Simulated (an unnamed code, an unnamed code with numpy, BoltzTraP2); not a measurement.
# Band extrema and thermoelectric coefficients of Lu2PN (invented, CuAu-ordered zincblende type), part 2 of 2

How do electrons and holes move in Lu2PN (invented, CuAu-ordered zincblende type)? Find the band edges, their curvature and the transport coefficients against doping.

unnamed code; DFT PBE, scalar-relativistic, plane waves, PAW.

So far, gap on the ground-state mesh (eV): step 2 (a first look on a coarse mesh) 0.957; step 3 (rough relaxation) 0.314; step 4 (relaxation) 0.358; step 5 (tighter thresholds) 0.368; step 7 (effective masses) 0.368.

## (8) Boltzmann transport at constant relaxation time

Boltzmann transport with one relaxation time: doping only moves the chemical potential, and τ drops out of the Seebeck and Hall coefficients.

This step: DFT PBE, scalar-relativistic, plane waves, PAW (unnamed code with numpy post-processing).

Numbers from this step:

```
hole density-of-states mass at 300 K     : 4.19 m_e, all valleys
electron density-of-states mass at 300 K : 0.535 m_e, all valleys; rough where light
gap used                                 : 0.3682 eV
```

Rigid bands, constant relaxation time; rows that the mesh does not resolve are left out; y agrees with x. Transport, by row, the first 40 of 48 rows:

```csv
T (K),"doping (cm^-3, + holes)",mu - E_VBM (eV),S x (uV/K),S z (uV/K),sigma/tau x (1/(Ω m s)),sigma/tau z (1/(Ω m s)),kappa_e/tau x (W/(m K s)),kappa_e/tau z (W/(m K s)),S² sigma/tau x (W/(m K² s)),S² sigma/tau z (W/(m K² s)),"R_H, B along z (cm³/C)",Lorenz number (1e-8 V²/K²),conductivity mass (m_e),minority/majority carriers,mean S with tau ~ 1/DOS (uV/K)
300,-1.00e21,0.827,-38.5,-29.7,1.91e19,9.60e19,1.47e14,7.07e14,2.83e10,8.44e10,-7.05e-4,2.49,0.63,2.80e-15,2.7
300,-3.00e20,0.6145,-45.8,-47.9,6.28e18,3.34e19,4.55e13,2.39e14,1.32e10,7.69e10,-0.0181,2.39,0.551,3.40e-11,-20.4
300,-1.00e20,0.496,-77.4,-85.5,2.44e18,1.20e19,1.66e13,8.13e13,1.46e10,8.75e10,-0.0624,2.26,0.502,1.00e-8,-46.2
300,-3.00e19,0.4207,-140.2,-151,8.34e17,3.72e18,5.06e12,2.36e13,1.64e10,8.49e10,-0.211,2.08,0.47,6.10e-7,-101.3
300,-1.00e19,0.377,-218.7,-230.2,2.94e17,1.26e18,1.67e12,7.61e12,1.41e10,6.67e10,-0.633,1.98,0.458,1.00e-5,-175.3
300,-3.00e18,0.3401,-315.8,-327.8,9.03e16,3.80e17,5.03e11,2.25e12,9.01e9,4.08e10,-2.11,1.94,0.453,1.40e-4,-270.3
300,-1.00e18,0.31,-407.3,-420.2,3.04e16,1.27e17,1.85e11,7.68e11,5.04e9,2.24e10,-6.3,2.02,0.451,0.0013,-362.2
300,-1.00e17,0.2527,-496.3,-577.9,3.63e15,1.45e16,1.92e11,3.02e11,8.94e8,4.84e9,-49.6,10.5,-,0.11,-547.4
300,1.00e17,0.1954,626.8,217,2.35e15,3.98e15,2.79e11,8.14e11,9.24e8,1.88e8,-8.62,52.6,-,0.11,-574.3
300,1.00e18,0.1388,701.3,667.9,1.77e16,2.18e16,1.28e11,2.54e11,8.70e9,9.72e9,0.661,2.97,1.48,0.0014,487.3
300,3.00e18,0.1104,610.3,585.3,5.29e16,6.48e16,2.89e11,3.74e11,1.97e10,2.22e10,0.229,1.86,1.49,1.50e-4,525.1
300,1.00e19,0.079,507.2,483.3,1.76e17,2.16e17,9.26e11,1.10e12,4.54e10,5.04e10,0.0683,1.73,1.49,1.40e-5,438.8
300,3.00e19,0.0499,413,389.6,5.31e17,6.45e17,2.77e12,3.24e12,9.06e10,9.78e10,0.0222,1.71,1.49,1.50e-6,347.7
300,1.00e20,0.0164,310.8,288.7,1.78e18,2.12e18,9.23e12,1.07e13,1.72e11,1.77e11,0.00608,1.71,1.48,1.20e-7,251.1
300,3.00e20,-0.0185,219.1,200.5,5.45e18,6.20e18,2.80e13,3.17e13,2.62e11,2.49e11,0.00161,1.71,1.48,1.00e-8,172.5
300,1.00e21,-0.0712,121.6,111.3,1.85e19,1.91e19,1.01e14,1.05e14,2.73e11,2.37e11,3.17e-4,1.83,1.51,4.10e-10,96.3
600,-1.00e21,0.8095,-77.5,-59,1.92e19,9.26e19,3.10e14,1.33e15,1.15e11,3.23e11,-4.86e-4,2.48,0.646,1.10e-7,0.2
600,-3.00e20,0.6008,-94.8,-94.5,6.22e18,3.27e19,9.31e13,4.50e14,5.58e10,2.92e11,-0.016,2.35,0.562,2.00e-5,-42.9
600,-1.00e20,0.4742,-144.8,-153.1,2.32e18,1.16e19,3.18e13,1.50e14,4.86e10,2.72e11,-0.0591,2.19,0.52,7.10e-4,-94.5
600,-3.00e19,0.3819,-216.2,-235.5,7.68e17,3.64e18,1.45e13,5.00e13,3.59e10,2.02e11,-0.199,2.54,0.497,0.014,-173.4
600,-1.00e19,0.3216,-225.3,-298.3,3.15e17,1.39e18,1.83e13,3.27e13,1.60e10,1.24e11,-0.467,5.72,-,0.12,-248.9
600,-3.00e18,0.2841,-102.8,-302.2,1.99e17,7.50e17,2.66e13,3.98e13,2.10e9,6.85e10,-0.597,13.5,-,0.48,-299.3
600,-1.00e18,0.2713,-19,-283.1,1.81e17,6.18e17,2.90e13,4.51e13,65500000,4.96e10,-0.561,17.5,-,0.78,-315
600,-1.00e17,0.2654,25.5,-268.7,1.77e17,5.69e17,2.97e13,4.79e13,1.15e8,4.11e10,-0.526,19.4,-,0.98,-321.5
600,1.00e17,0.2641,35.7,-265,1.76e17,5.59e17,2.99e13,4.85e13,2.25e8,3.93e10,-0.516,19.8,-,0.98,-322.9
600,1.00e18,0.2583,82.8,-245.5,1.74e17,5.18e17,3.03e13,5.14e13,1.19e9,3.13e10,-0.469,21.5,-,0.78,-328.7
600,3.00e18,0.2458,185.4,-188,1.76e17,4.51e17,3.00e13,5.76e13,6.06e9,1.59e10,-0.346,24.4,-,0.49,-338.4
600,1.00e19,0.2109,399.4,70.2,2.39e17,3.86e17,2.34e13,6.58e13,3.81e10,1.91e9,-0.0647,21.7,-,0.13,-326.8
600,3.00e19,0.1598,455.5,352.2,5.48e17,6.21e17,1.44e13,4.38e13,1.14e11,7.70e10,0.015,7.05,1.5,0.018,-90.2
600,1.00e20,0.0967,378.4,350.8,1.75e18,1.82e18,1.95e13,2.77e13,2.51e11,2.25e11,0.00712,2.08,1.59,0.0016,235.7
600,3.00e20,0.0353,287,267.8,5.22e18,5.32e18,5.14e13,4.80e13,4.30e11,3.82e11,0.0025,1.59,1.61,1.70e-4,231.1
600,1.00e21,-0.0435,187,169.5,1.71e19,1.67e19,1.76e14,1.46e14,5.99e11,4.81e11,8.68e-4,1.63,1.66,1.10e-5,145.1
900,-1.00e21,0.7828,-113.6,-86.8,1.90e19,8.72e19,4.58e14,1.78e15,2.46e11,6.57e11,-1.62e-4,2.39,0.675,5.40e-5,-12
900,-3.00e20,0.5746,-144.7,-136.8,6.15e18,3.13e19,1.60e14,6.35e14,1.29e11,5.85e11,-0.0127,2.44,0.584,0.0026,-66.9
900,-1.00e20,0.4405,-176.8,-198.7,2.36e18,1.16e19,1.03e14,2.68e14,7.39e10,4.58e11,-0.0455,3.22,-,0.043,-130.9
900,-3.00e19,0.3535,-109.7,-235.4,1.22e18,5.13e18,1.45e14,2.21e14,1.46e10,2.84e11,-0.0805,7.52,-,0.31,-191.3
900,-1.00e19,0.3215,-19.5,-228.7,1.04e18,3.78e18,1.68e14,2.48e14,3.95e8,1.98e11,-0.0768,11.1,-,0.67,-214.8
900,-3.00e18,0.3101,22.6,-219.9,1.00e18,3.41e18,1.73e14,2.62e14,5.14e8,1.65e11,-0.0706,12.5,-,0.89,-222.8
900,-1.00e18,0.3069,35.3,-216.6,9.99e17,3.31e18,1.75e14,2.67e14,1.24e9,1.55e11,-0.0684,12.9,-,0.96,-225
900,-1.00e17,0.3054,41,-215,9.97e17,3.27e18,1.75e14,2.69e14,1.68e9,1.51e11,-0.0673,13.1,-,1,-225.9
```

Mean of the diagonal. The Seebeck coefficient by p-type doping:

| p-type doping (cm^-3) | 300 K (μV/K) | 600 K (μV/K) | 900 K (μV/K) |
| --- | --- | --- | --- |
| 1.0e17 | 490 | -64.5 | -43.3 |
| 1.0e18 | 690 | -26.6 | -38.9 |
| 3.0e18 | 602 | 60.9 | -28.9 |
| 1.0e19 | 499 | 290 | 7.1 |
| 3.0e19 | 405 | 421 | 106 |
| 1.0e20 | 303 | 369 | 279 |
| 3.0e20 | 213 | 281 | 301 |
| 1.0e21 | 118 | 181 | 218 |

Density of states against energy, zero at the valence-band maximum; read off at these points:

energy (eV), density of states (states/eV/cell) and a bar:
```
    -1.50       3.23 ###############
    -1.40       4.96 #######################
    -1.32       6.57 ##############################
    -1.30       6.32 #############################
    -1.20       4.75 ######################
    -1.10       3.91 ##################
    -1.00       5.83 ###########################
    -0.90       4.81 ######################
    -0.80       3.86 ##################
    -0.70       2.50 ###########
    -0.60       4.22 ###################
    -0.50       4.55 #####################
    -0.40       5.05 #######################
    -0.38       5.74 ##########################
    -0.30       3.92 ##################
    -0.20       2.88 #############
    -0.10       1.83 ########
     0.00       0.12 #
     0.10       0.00 
     0.20       0.00 
     0.30       0.00 
     0.40       0.04 
     0.50       0.12 #
     0.60       0.18 #
     0.70       0.25 #
     0.80       0.42 ##
     0.90       0.62 ###
     1.00       1.62 #######
     1.02       1.78 ########
     1.10       1.44 #######
     1.20       1.28 ######
     1.30       1.15 #####
     1.40       1.17 #####
     1.50       1.10 #####
     1.60       1.01 #####
     1.70       0.96 ####
     1.80       0.97 ####
```

The hot, lightly doped rows show conduction by both carriers. Its onset is set by the gap, which a semilocal level does not get right.

Settings: bands on 14×14×10 points, 1384 star functions (5 a point), sums on 81×81×60; no shift of the gap.

The thermal density-of-states mass of electrons, 0.54 mₑ, agrees with 0.48 mₑ from the curvature and the valley count.

## (9) The same bands in BoltzTraP2

BoltzTraP2 reads the same dense bands, as an independent check.

This step: DFT PBE, scalar-relativistic, plane waves, PAW; rigid bands, constant relaxation time (BoltzTraP2 26.3.1).

Run with:

```console
$ btp2 -vv -n 2 interpolate -m 3 -e -0.1 -E 0.1 boltztrap.boltztrap
$ btp2 -vv -n 2 integrate interpolation.bt2 300:801:250
```

Wall time 3.5 s (2 threads of Arm Neoverse V2, shared host); peak memory 0.59 GiB; 3.7 s of CPU time.

Resolved: 1.6 or more steps of the interpolation mesh to the thermal or Fermi wavevector, and some 400 points in the thermal shell; interpolated between the rows of .condtens and .halltens to the stated doping; y agrees with x. Transport, by row:

```
T (K)  doping (cm^-3, + holes)  mu - E_VBM (eV)  S x (uV/K)  S z (uV/K)  sigma/tau x (1/(Ω m s))  sigma/tau z (1/(Ω m s))  kappa_e/tau x (W/(m K s))  kappa_e/tau z (W/(m K s))  R_H xyz, B along z (cm³/C)  resolved by the mesh
  300                 -1.00e21           0.8266       -40.3       -26.4                  2.02e19                  9.79e19                    1.39e14                    7.09e14                    -5.00e-4                    no
  300                 -3.00e20            0.614       -46.9       -36.3                  6.45e18                  3.52e19                    4.40e13                    2.34e14                     -0.0176                    no
  300                 -1.00e20           0.4962       -74.7       -86.3                  2.50e18                  1.09e19                    1.65e13                    8.86e13                     -0.0608                    no
  300                 -3.00e19           0.4218      -146.8      -138.4                  8.33e17                  4.05e18                    4.94e12                    2.22e13                       -0.21                    no
  300                 -1.00e19           0.3773      -222.3      -246.6                  2.82e17                  1.26e18                    1.76e12                    5.29e12                      -0.656                    no
  300                 -1.00e18           0.3088      -403.1        -464                  2.88e16                  1.05e17                    2.05e11                    4.32e11                       -6.65                    no
  300                  1.00e18           0.1392       703.1       667.2                  1.74e16                  2.17e16                    1.30e11                    2.49e11                       0.552                   yes
  300                  1.00e19           0.0793       509.6       482.7                  1.74e17                  2.14e17                    9.17e11                    1.11e12                      0.0578                   yes
  300                  3.00e19           0.0502       415.4         389                  5.24e17                  6.42e17                    2.74e12                    3.30e12                      0.0186                   yes
  300                  1.00e20           0.0166         313       288.3                  1.77e18                  2.12e18                    9.15e12                    1.09e13                       0.005                   yes
  300                  3.00e20          -0.0187       220.8       200.8                  5.46e18                  6.19e18                    2.77e13                    3.21e13                     0.00129                   yes
  300                  1.00e21          -0.0715       121.2       112.1                  1.87e19                  1.92e19                    1.02e14                    1.05e14                     3.42e-4                    no
  550                 -1.00e21           0.8131       -70.5       -53.3                  1.94e19                  9.42e19                    2.79e14                    1.22e15                    -4.69e-4                    no
  550                 -3.00e20           0.6037         -86       -83.8                  6.27e18                  3.32e19                    8.42e13                    4.11e14                     -0.0163                    no
  550                 -1.00e20           0.4792      -134.1      -145.9                  2.36e18                  1.14e19                    2.87e13                    1.40e14                     -0.0592                    no
  550                 -3.00e19             0.39      -212.4      -223.3                  7.72e17                  3.63e18                    1.04e13                    4.36e13                      -0.204                    no
  550                 -1.00e19           0.3299      -259.7      -301.7                  2.86e17                  1.28e18                    9.66e12                    2.09e13                      -0.552                    no
  550                 -1.00e18           0.2696       -70.1      -312.9                  1.22e17                  4.26e17                    1.79e13                    2.72e13                      -0.934                    no
  550                  1.00e18           0.2485       116.7        -241                  1.11e17                  3.10e17                    1.96e13                    3.47e13                      -0.704                    no
  550                  1.00e19           0.1903       473.2       242.8                  2.05e17                  2.76e17                    1.20e13                    3.82e13                    -0.00915                   yes
  550                  3.00e19           0.1403       462.9         406                  5.40e17                  5.92e17                    8.60e12                    2.13e13                      0.0166                   yes
  550                  1.00e20           0.0818       371.2       349.1                  1.77e18                  1.86e18                    1.65e13                    1.95e13                     0.00612                   yes
  550                  3.00e20           0.0248       278.2       260.3                  5.30e18                  5.48e18                    4.73e13                    4.45e13                     0.00211                   yes
  550                  1.00e21          -0.0495       177.8       162.2                  1.75e19                  1.72e19                    1.65e14                    1.42e14                     7.42e-4                   yes
  800                 -1.00e21           0.7924      -101.7       -77.9                  1.92e19                  8.93e19                    4.11e14                    1.64e15                    -2.16e-4                   yes
  800                 -3.00e20           0.5846      -128.6      -122.9                  6.19e18                  3.18e19                    1.34e14                    5.73e14                     -0.0138                    no
  800                 -1.00e20           0.4523      -175.1      -188.2                  2.31e18                  1.14e19                    6.22e13                    2.12e14                     -0.0516                    no
  800                 -3.00e19           0.3578      -162.6      -245.7                  9.54e17                  4.24e18                    7.65e13                    1.32e14                      -0.124                   yes
  800                 -1.00e19           0.3155       -59.6      -248.3                  6.94e17                  2.63e18                    9.96e13                    1.48e14                      -0.139                    no
  800                 -1.00e18           0.2944        31.2      -228.6                  6.40e17                  2.10e18                    1.08e14                    1.68e14                      -0.121                    no
  800                  1.00e18           0.2897        53.2      -222.1                  6.34e17                  2.01e18                    1.09e14                    1.73e14                      -0.115                    no
  800                  1.00e19           0.2688       156.9      -173.8                  6.42e17                  1.68e18                    1.09e14                    1.98e14                     -0.0785                    no
  800                  3.00e19           0.2321       306.5       -26.6                  7.86e17                  1.40e18                    9.36e13                    2.29e14                     -0.0205                   yes
  800                  1.00e20           0.1605       378.7       255.5                  1.77e18                  1.94e18                    5.88e13                    1.72e14                     0.00668                   yes
  800                  3.00e20           0.0822       313.8       277.9                  5.01e18                  4.86e18                    7.35e13                    1.04e14                     0.00346                   yes
  800                  1.00e21          -0.0149       216.3       192.3                  1.63e19                  1.50e19                    2.08e14                    1.64e14                     0.00125                   yes
```

Where its mesh resolves the carriers it lies within 2 µV/K of the own sums, in the mean over directions.

## (10) What came out

| Property | Result |
| --- | --- |
| gap | 0.368 eV, indirect |
| valence-band maximum | X |
| conduction-band minimum | Γ |
| electron masses (mₑ) | 0.213, 0.73, 0.73 |
| hole masses (mₑ) | 1.05, 1.05, 7.8 |
| hole valleys | 2 |
| Seebeck coefficient at 300 K, n-type 1e19 cm⁻³ (x, y, z) | -219, -219, -230 µV/K |
| Seebeck coefficient at 300 K, p-type 1e19 cm⁻³ (x, y, z) | 507, 507, 483 µV/K |

**Reading.** Lu2PN (invented, CuAu-ordered zincblende type) has an indirect gap of 0.37 eV at this level, from X to Γ, with conductivity masses of 0.40 mₑ (from the curvature) for electrons and 1.5 mₑ for holes. The conduction valley is strongly anisotropic: its heaviest mass is 3.4 times its lightest. At 1e20 cm⁻³ and 300 K the power factor over τ is larger for holes, by a factor of 4.5; equal relaxation times are assumed, which favours heavy bands. At low doping and high temperature, carriers excited across this gap cut the Seebeck coefficient and raise the Lorenz number. BoltzTraP2 and the finer own interpolation differ by 1 µV/K in the median over 5 shared points, 1 at most. Semilocal functionals usually give gaps that are too small, and light masses that are too light along with them. Spin–orbit coupling is left out, which can shift and split bands of the heavier elements. The structure was built on a prototype and is not known to exist; its stability against other structures was not tested. Heavy hole masses rest on level differences of a few meV, which the changing plane-wave count disturbs at this cutoff; they can be off by a quarter.

[Launcher and loader lines and one remark on files are left out of these logs.]

[Logs are printed without paths, hosts, clocks, repeated set-up lines and the standing remarks that a program may print on its own settings, such as how far it seeks lower states.]

[Hosts, paths, dates, database ids (printed as entryN), source tags and the programs' standing remarks are cut or masked in the printed files.]
